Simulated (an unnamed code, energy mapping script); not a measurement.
## Spin model of MnBr2 monolayer from collinear orders (0.5 holes a magnetic atom)

Aim: the exchange couplings of MnBr2 monolayer from the energies of a few collinear orders, and the ordering temperature that they give.

Calculated with the unnamed code; LDA with U = 2.4 eV on Mn d, ortho-atomic projectors; plane waves, U on orthogonalised atomic orbitals unless named otherwise, collinear spin, no spin–orbit coupling.

Report form: the programs' logs are mostly left out.

## Step 1: The starting structure

The cell holds 3 atoms: 1 Mn and 2 Br. Its edges and angles: a = 3.820 Å, b = 3.820 Å, c = 18.095 Å, α = 90.0°, β = 90.0°, γ = 120.0°. It derives from MnBr2. one layer cut from the bulk crystal, unrelaxed, 15 A of vacuum. Vacuum lies along c.

As a file:

```cif
data_structure
_symmetry_space_group_name_H-M 'P 1'
_symmetry_Int_Tables_number 1
_cell_length_a 3.8200
_cell_length_b 3.8200
_cell_length_c 18.0950
_cell_angle_alpha 90.000
_cell_angle_beta 90.000
_cell_angle_gamma 120.000
_cell_volume 228.67
loop_
_atom_site_label
_atom_site_type_symbol
_atom_site_fract_x
_atom_site_fract_y
_atom_site_fract_z
_atom_site_occupancy
Mn1 Mn 0.00000 0.00000 0.50000 1
Br2 Br 0.66667 0.33333 0.58552 1
Br3 Br 0.33333 0.66667 0.41448 1
```

This cell differs from the given one by: 0.5 holes a magnetic atom. The charge is balanced by a uniform background.

A Hubbard U penalises fractional filling of the shell. It raises the cost of virtual hops to the neighbours, so couplings that rest on such hops usually weaken.

## Step 2: One set of occupation matrices for all orders

A corrected shell can settle in several orbital fillings. One parallel run, with an occupation width a fifth wider than the orders use, therefore is to supply the occupation matrices. All orders start from them.

File input.yaml:

```yaml
crystal:
  lattice:
    - [3.819999975, 0.0, 0.0]
    - [-1.909999988, 3.308217021, 0.0]
    - [0.0, 0.0, 18.095]
  atoms:
    - { symbol: Mn, position: [0.0, 0.0, 0.5], spin: 4.5 }
    - { symbol: Br, position: [0.666666667, 0.333333333, 0.585521] }
    - { symbol: Br, position: [0.333333333, 0.666666667, 0.414479] }
magnetization:
  spin_polarized: true
total_charge: 0.5
kpoints:
  mp_grid: { grid: [10, 10, 1] }
hamiltonian:
  xc: lda
  hubbard:
    sites: [{ species: Mn, l: d, u_eff: 2.4 }]
    projectors: ortho-atomic
scf:
  occupations: { method: fermi_dirac, width: 0.084 }
output:
  eigenvalues: true
```

Launch:

```bash
$ dft run input.yaml --threads 4 --pin off --max-ram 8192MiB --backend cpu --events-out ev --progress --plain --runs-dir out
```

Elapsed: 4.3 s, on 4 threads of Arm Neoverse V1, shared host; peak memory 0.55 GiB; 15 s of CPU time.

Numbers from this step:

```yaml
final_state: ferromagnetic
electrons_in_the_corrected_shells: 5.289 e
largest_moment: 4.34 μB
```

## Step 3: Run 1 (parallel; cell A, 6 atoms)

The parallel order is the zero of energy for this cell and mesh.

File input.yaml:

```yaml
crystal:
  lattice:
    - [3.819999975, 0.0, 0.0]
    - [-3.819999976, 6.616434042, 0.0]
    - [0.0, 0.0, 18.095]
  atoms:
    - { symbol: Mn, position: [0.0, 0.0, 0.5], spin: 4.5 }
    - { symbol: Mn, position: [0.0, 0.5, 0.5], spin: 4.5 }
    - { symbol: Br, position: [0.666666667, 0.166666666, 0.585521] }
    - { symbol: Br, position: [0.666666667, 0.666666667, 0.585521] }
    - { symbol: Br, position: [0.333333333, 0.333333334, 0.414479] }
    - { symbol: Br, position: [0.333333333, 0.833333333, 0.414479] }
magnetization:
  spin_polarized: true
total_charge: 1.0
kpoints:
  mp_grid: { grid: [10, 5, 1] }
hamiltonian:
  xc: lda
  hubbard:
    sites:
      - { species: Mn, l: d, u_eff: 2.4 }
      - { site: 0, l: d, u_eff: 2.4, starting_ns: [{ spin: up, occupation_matrix: mn1_major }, { spin: down, occupation_matrix: mn1_minor }] }
      - { site: 1, l: d, u_eff: 2.4, starting_ns: [{ spin: up, occupation_matrix: mn1_major }, { spin: down, occupation_matrix: mn1_minor }] }
    projectors: ortho-atomic
    occupation_matrices:
      mn1_major:
        matrix:
          - [0.998, 0.0, 0.0, 0.0, 0.0]
          - [0.0, 0.966, 0.0, 0.0, 0.022]
          - [0.0, 0.0, 0.966, 0.022, 0.0]
          - [0.0, 0.0, 0.022, 0.981, 0.0]
          - [0.0, 0.022, 0.0, 0.0, 0.981]
      mn1_minor:
        matrix:
          - [0.03, 0.0, 0.0, 0.0, 0.0]
          - [0.0, 0.109, 0.0, 0.0, -0.059]
          - [0.0, 0.0, 0.109, -0.059, 0.0]
          - [0.0, 0.0, -0.059, 0.074, 0.0]
          - [0.0, -0.059, 0.0, 0.0, 0.074]
scf:
  occupations: { method: fermi_dirac, width: 0.07 }
output:
  eigenvalues: true
```

Run time: 22 s. Hardware: 4 threads; peak memory 1.1 GiB.

Spin moment in the sphere by atom:

```csv
atom,spin moment in the sphere (μB)
Mn1,4.34
Mn2,4.34
Br3,-0.05
Br4,-0.05
Br5,-0.05
Br6,-0.05
```

The run ends ferromagnetic.

## Step 4: Compensated +− start in cell A (6 atoms)

This order reverses 4 of the 6 neighbours at 3.82 Å, 4 of the 6 neighbours at 6.62 Å and 0 of the 6 neighbours at 7.64 Å, counted for an average magnetic atom.

Edit input.yaml of step 3 so:

```diff
@@ -7,3 +7,3 @@
     - { symbol: Mn, position: [0.0, 0.0, 0.5], spin: 4.5 }
-    - { symbol: Mn, position: [0.0, 0.5, 0.5], spin: 4.5 }
+    - { symbol: Mn, position: [0.0, 0.5, 0.5], spin: -4.5 }
     - { symbol: Br, position: [0.666666667, 0.166666666, 0.585521] }
@@ -23,3 +23,3 @@
       - { site: 0, l: d, u_eff: 2.4, starting_ns: [{ spin: up, occupation_matrix: mn1_major }, { spin: down, occupation_matrix: mn1_minor }] }
-      - { site: 1, l: d, u_eff: 2.4, starting_ns: [{ spin: up, occupation_matrix: mn1_major }, { spin: down, occupation_matrix: mn1_minor }] }
+      - { site: 1, l: d, u_eff: 2.4, starting_ns: [{ spin: up, occupation_matrix: mn1_minor }, { spin: down, occupation_matrix: mn1_major }] }
     projectors: ortho-atomic
```

It took 29 s on 4 threads; peak memory 1.2 GiB.

Spin moment in the sphere by atom:

```csv
atom,spin moment in the sphere (μB)
Mn1,4.32
Mn2,-4.32
Br3,-0.01
Br4,0.01
Br5,0.01
Br6,-0.01
```

The run ends antiferromagnetic, 8.06 meV a magnetic atom above the parallel order of its cell (energies taken at zero occupation width, not the printed F).

## Step 5: Run 3 (parallel; cell B, 9 atoms)

The parallel order again, as the reference for this cell.

File input.yaml:

```yaml
crystal:
  lattice:
    - [-1.0e-09, 6.616434042, 0.0]
    - [-5.729999964, 9.924651063, 0.0]
    - [0.0, 0.0, 18.095]
  atoms:
    - { symbol: Mn, position: [0.0, 0.0, 0.5], spin: 4.5 }
    - { symbol: Mn, position: [0.0, 0.333333333, 0.5], spin: 4.5 }
    - { symbol: Mn, position: [0.0, 0.666666667, 0.5], spin: 4.5 }
    - { symbol: Br, position: [0.666666667, 0.666666666, 0.585521] }
    - { symbol: Br, position: [0.666666667, 0.0, 0.585521] }
    - { symbol: Br, position: [0.666666667, 0.333333333, 0.585521] }
    - { symbol: Br, position: [0.333333333, 0.0, 0.414479] }
    - { symbol: Br, position: [0.333333333, 0.333333334, 0.414479] }
    - { symbol: Br, position: [0.333333333, 0.666666667, 0.414479] }
magnetization:
  spin_polarized: true
total_charge: 1.5
kpoints:
  mp_grid: { grid: [10, 10, 1] }
hamiltonian:
  xc: lda
  hubbard:
    sites:
      - { species: Mn, l: d, u_eff: 2.4 }
      - { site: 0, l: d, u_eff: 2.4, starting_ns: [{ spin: up, occupation_matrix: mn1_major }, { spin: down, occupation_matrix: mn1_minor }] }
      - { site: 1, l: d, u_eff: 2.4, starting_ns: [{ spin: up, occupation_matrix: mn1_major }, { spin: down, occupation_matrix: mn1_minor }] }
      - { site: 2, l: d, u_eff: 2.4, starting_ns: [{ spin: up, occupation_matrix: mn1_major }, { spin: down, occupation_matrix: mn1_minor }] }
    projectors: ortho-atomic
    occupation_matrices:
      mn1_major:
        matrix:
          - [0.998, 0.0, 0.0, 0.0, 0.0]
          - [0.0, 0.966, 0.0, 0.0, 0.022]
          - [0.0, 0.0, 0.966, 0.022, 0.0]
          - [0.0, 0.0, 0.022, 0.981, 0.0]
          - [0.0, 0.022, 0.0, 0.0, 0.981]
      mn1_minor:
        matrix:
          - [0.03, 0.0, 0.0, 0.0, 0.0]
          - [0.0, 0.109, 0.0, 0.0, -0.059]
          - [0.0, 0.0, 0.109, -0.059, 0.0]
          - [0.0, 0.0, -0.059, 0.074, 0.0]
          - [0.0, -0.059, 0.0, 0.0, 0.074]
scf:
  occupations: { method: fermi_dirac, width: 0.07 }
output:
  eigenvalues: true
```

The job ended after 41 s (4 threads; peak memory 1.9 GiB; 2.6 min of CPU time).

The run ends ferromagnetic. For each magnetic atom its energy differs from the parallel run of the first cell by -0.90 meV, an error that one common reference would have brought in.

## Step 6: Order 4: uncompensated ++−, cell B of 9 atoms

This order reverses 4 of the 6 neighbours at 3.82 Å, 0 of the 6 neighbours at 6.62 Å and 4 of the 6 neighbours at 7.64 Å, counted for an average magnetic atom.

Edit input.yaml of step 5 so:

```diff
@@ -8,3 +8,3 @@
     - { symbol: Mn, position: [0.0, 0.333333333, 0.5], spin: 4.5 }
-    - { symbol: Mn, position: [0.0, 0.666666667, 0.5], spin: 4.5 }
+    - { symbol: Mn, position: [0.0, 0.666666667, 0.5], spin: -4.5 }
     - { symbol: Br, position: [0.666666667, 0.666666666, 0.585521] }
@@ -27,3 +27,3 @@
       - { site: 1, l: d, u_eff: 2.4, starting_ns: [{ spin: up, occupation_matrix: mn1_major }, { spin: down, occupation_matrix: mn1_minor }] }
-      - { site: 2, l: d, u_eff: 2.4, starting_ns: [{ spin: up, occupation_matrix: mn1_major }, { spin: down, occupation_matrix: mn1_minor }] }
+      - { site: 2, l: d, u_eff: 2.4, starting_ns: [{ spin: up, occupation_matrix: mn1_minor }, { spin: down, occupation_matrix: mn1_major }] }
     projectors: ortho-atomic
```

Run time: 57 s. Hardware: 4 threads; peak memory 2 GiB.

The run ends ferrimagnetic, 30.78 meV a magnetic atom above the parallel order of its cell (energies taken at zero occupation width, not the printed F).

## Step 7: Order 5: parallel, cell C of 9 atoms

A new cell needs its own zero of energy.

This run holds the same structure in another cell (a 6.616 → 3.820 Å, γ 30.0 → 120.0°).

File input.yaml:

```yaml
crystal:
  lattice:
    - [3.819999975, 0.0, 0.0]
    - [-5.729999964, 9.924651063, 0.0]
    - [0.0, 0.0, 18.095]
  atoms:
    - { symbol: Mn, position: [0.0, 0.0, 0.5], spin: 4.5 }
    - { symbol: Mn, position: [0.0, 0.333333333, 0.5], spin: 4.5 }
    - { symbol: Mn, position: [0.0, 0.666666667, 0.5], spin: 4.5 }
    - { symbol: Br, position: [0.666666667, 0.111111111, 0.585521] }
    - { symbol: Br, position: [0.666666667, 0.444444444, 0.585521] }
    - { symbol: Br, position: [0.666666667, 0.777777778, 0.585521] }
    - { symbol: Br, position: [0.333333333, 0.222222222, 0.414479] }
    - { symbol: Br, position: [0.333333333, 0.555555556, 0.414479] }
    - { symbol: Br, position: [0.333333333, 0.888888889, 0.414479] }
magnetization:
  spin_polarized: true
total_charge: 1.5
kpoints:
  mp_grid: { grid: [12, 4, 1] }
hamiltonian:
  xc: lda
  hubbard:
    sites:
      - { species: Mn, l: d, u_eff: 2.4 }
      - { site: 0, l: d, u_eff: 2.4, starting_ns: [{ spin: up, occupation_matrix: mn1_major }, { spin: down, occupation_matrix: mn1_minor }] }
      - { site: 1, l: d, u_eff: 2.4, starting_ns: [{ spin: up, occupation_matrix: mn1_major }, { spin: down, occupation_matrix: mn1_minor }] }
      - { site: 2, l: d, u_eff: 2.4, starting_ns: [{ spin: up, occupation_matrix: mn1_major }, { spin: down, occupation_matrix: mn1_minor }] }
    projectors: ortho-atomic
    occupation_matrices:
      mn1_major:
        matrix:
          - [0.998, 0.0, 0.0, 0.0, 0.0]
          - [0.0, 0.966, 0.0, 0.0, 0.022]
          - [0.0, 0.0, 0.966, 0.022, 0.0]
          - [0.0, 0.0, 0.022, 0.981, 0.0]
          - [0.0, 0.022, 0.0, 0.0, 0.981]
      mn1_minor:
        matrix:
          - [0.03, 0.0, 0.0, 0.0, 0.0]
          - [0.0, 0.109, 0.0, 0.0, -0.059]
          - [0.0, 0.0, 0.109, -0.059, 0.0]
          - [0.0, 0.0, -0.059, 0.074, 0.0]
          - [0.0, -0.059, 0.0, 0.0, 0.074]
scf:
  occupations: { method: fermi_dirac, width: 0.07 }
output:
  eigenvalues: true
```

The job ended after 54 s (4 threads; peak memory 1.9 GiB; 3.2 min of CPU time).

The run ends ferromagnetic. For each magnetic atom its energy differs from the parallel run of the first cell by -0.19 meV, an error that one common reference would have brought in.

## Step 8: Run 6 (uncompensated ++−; cell C, 9 atoms)

This order reverses 2.67 of the 6 neighbours at 3.82 Å, 4 of the 6 neighbours at 6.62 Å and 2.67 of the 6 neighbours at 7.64 Å, counted for an average magnetic atom.

Edit input.yaml of step 7 so:

```diff
@@ -8,3 +8,3 @@
     - { symbol: Mn, position: [0.0, 0.333333333, 0.5], spin: 4.5 }
-    - { symbol: Mn, position: [0.0, 0.666666667, 0.5], spin: 4.5 }
+    - { symbol: Mn, position: [0.0, 0.666666667, 0.5], spin: -4.5 }
     - { symbol: Br, position: [0.666666667, 0.111111111, 0.585521] }
@@ -27,3 +27,3 @@
       - { site: 1, l: d, u_eff: 2.4, starting_ns: [{ spin: up, occupation_matrix: mn1_major }, { spin: down, occupation_matrix: mn1_minor }] }
-      - { site: 2, l: d, u_eff: 2.4, starting_ns: [{ spin: up, occupation_matrix: mn1_major }, { spin: down, occupation_matrix: mn1_minor }] }
+      - { site: 2, l: d, u_eff: 2.4, starting_ns: [{ spin: up, occupation_matrix: mn1_minor }, { spin: down, occupation_matrix: mn1_major }] }
     projectors: ortho-atomic
```

Run time: 98 s. Hardware: 4 threads; peak memory 2 GiB.

The run ends ferrimagnetic, 22.77 meV a magnetic atom above the parallel order of its cell (energies taken at zero occupation width, not the printed F).

## Step 9: Parallel start in cell D (12 atoms)

File input.yaml:

```yaml
crystal:
  lattice:
    - [3.819999975, 0.0, 0.0]
    - [-7.639999952, 13.232868084, 0.0]
    - [0.0, 0.0, 18.095]
  atoms:
    - { symbol: Mn, position: [0.0, 0.0, 0.5], spin: 4.5 }
    - { symbol: Mn, position: [0.0, 0.25, 0.5], spin: 4.5 }
    - { symbol: Mn, position: [0.0, 0.5, 0.5], spin: 4.5 }
    - { symbol: Mn, position: [0.0, 0.75, 0.5], spin: 4.5 }
    - { symbol: Br, position: [0.666666667, 0.083333333, 0.585521] }
    - { symbol: Br, position: [0.666666667, 0.333333333, 0.585521] }
    - { symbol: Br, position: [0.666666667, 0.583333333, 0.585521] }
    - { symbol: Br, position: [0.666666667, 0.833333333, 0.585521] }
    - { symbol: Br, position: [0.333333333, 0.166666667, 0.414479] }
    - { symbol: Br, position: [0.333333333, 0.416666667, 0.414479] }
    - { symbol: Br, position: [0.333333333, 0.666666667, 0.414479] }
    - { symbol: Br, position: [0.333333333, 0.916666667, 0.414479] }
magnetization:
  spin_polarized: true
total_charge: 2.0
kpoints:
  mp_grid: { grid: [12, 3, 1] }
hamiltonian:
  xc: lda
  hubbard:
    sites:
      - { species: Mn, l: d, u_eff: 2.4 }
      - { site: 0, l: d, u_eff: 2.4, starting_ns: [{ spin: up, occupation_matrix: mn1_major }, { spin: down, occupation_matrix: mn1_minor }] }
      - { site: 1, l: d, u_eff: 2.4, starting_ns: [{ spin: up, occupation_matrix: mn1_major }, { spin: down, occupation_matrix: mn1_minor }] }
      - { site: 2, l: d, u_eff: 2.4, starting_ns: [{ spin: up, occupation_matrix: mn1_major }, { spin: down, occupation_matrix: mn1_minor }] }
      - { site: 3, l: d, u_eff: 2.4, starting_ns: [{ spin: up, occupation_matrix: mn1_major }, { spin: down, occupation_matrix: mn1_minor }] }
    projectors: ortho-atomic
    occupation_matrices:
      mn1_major:
        matrix:
          - [0.998, 0.0, 0.0, 0.0, 0.0]
          - [0.0, 0.966, 0.0, 0.0, 0.022]
          - [0.0, 0.0, 0.966, 0.022, 0.0]
          - [0.0, 0.0, 0.022, 0.981, 0.0]
          - [0.0, 0.022, 0.0, 0.0, 0.981]
      mn1_minor:
        matrix:
          - [0.03, 0.0, 0.0, 0.0, 0.0]
          - [0.0, 0.109, 0.0, 0.0, -0.059]
          - [0.0, 0.0, 0.109, -0.059, 0.0]
          - [0.0, 0.0, -0.059, 0.074, 0.0]
          - [0.0, -0.059, 0.0, 0.0, 0.074]
scf:
  occupations: { method: fermi_dirac, width: 0.07 }
output:
  eigenvalues: true
```

Wall time 58 s (4 threads); peak memory 2.8 GiB.

The run ends ferromagnetic. For each magnetic atom its energy differs from the parallel run of the first cell by -0.19 meV, an error that one common reference would have brought in.

[end of part 1 of 2]

[Logs and program files are shortened in this print: banners, set-up blocks, solver, clock and traceback lines can be left out without a mark of their own.]

[Logs are printed without paths, hosts, clocks, repeated set-up lines and the standing remarks that a program may print on its own settings, such as how far it seeks lower states.]

[Hosts, paths, dates, database ids (printed as entryN), source tags and the programs' standing remarks are cut or masked in the printed files.]

[Where a cell is said to come from a database of computed structures, the database is the Materials Project.]
